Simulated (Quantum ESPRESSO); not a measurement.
# Voltage at the next charge: Ti2CS2 MXene, 1 layer against an electrode

**Set-up.** Quantum ESPRESSO 7.5, PBEsol, GBRV ultrasoft; ESM with bc3, a metal electrode 7.20 Å above the top atoms; cell area 8.854 Å²; ions fixed. V is the potential energy of an electron at the electrode over the slab's Fermi level, divided by e, so that it equals the work function at zero charge; positive charge removes electrons.

| charge (e a cell) | V (V) |
| --- | --- |
| 0 | 6.209 |
| 0.0125 | 7.796 |
| 0.025 | 9.392 |

To predict: What is V at a charge of 0.0499 e, and what capacitance do the rows imply?

**Fit.** The last two rows give dV/dq = (9.392 − 7.796)/(0.025 − 0.0125) = 127.7 V/e, so C = 1602/(8.854 × 127.7) = 1.42 µF/cm², an effective gap of 8.854/1.42 = 6.25 Å. At constant C, V = 9.392 + 127.7 × 0.0249 = 12.57 V.

**The withheld run.** V = 12.582 V; the estimate misses by −0.01 V, 0.3 % of the step. Over the three intervals C goes 1.42, 1.42 and 1.41 µF/cm².

Caveats: Vacuum fills the gap; a dielectric or electrolyte would change C. The slab is thin.

Wall times in the study that this comes from, which may hold more runs than are used here (Quantum ESPRESSO's pw.x, SCF, PBEsol, Ti2CS2, 5 atoms, k-mesh 24×24×1, cutoff 40 Ry): 4 runs, 2.7 to 4.1 min each, on 4 MPI ranks of Arm Neoverse V2, shared host.
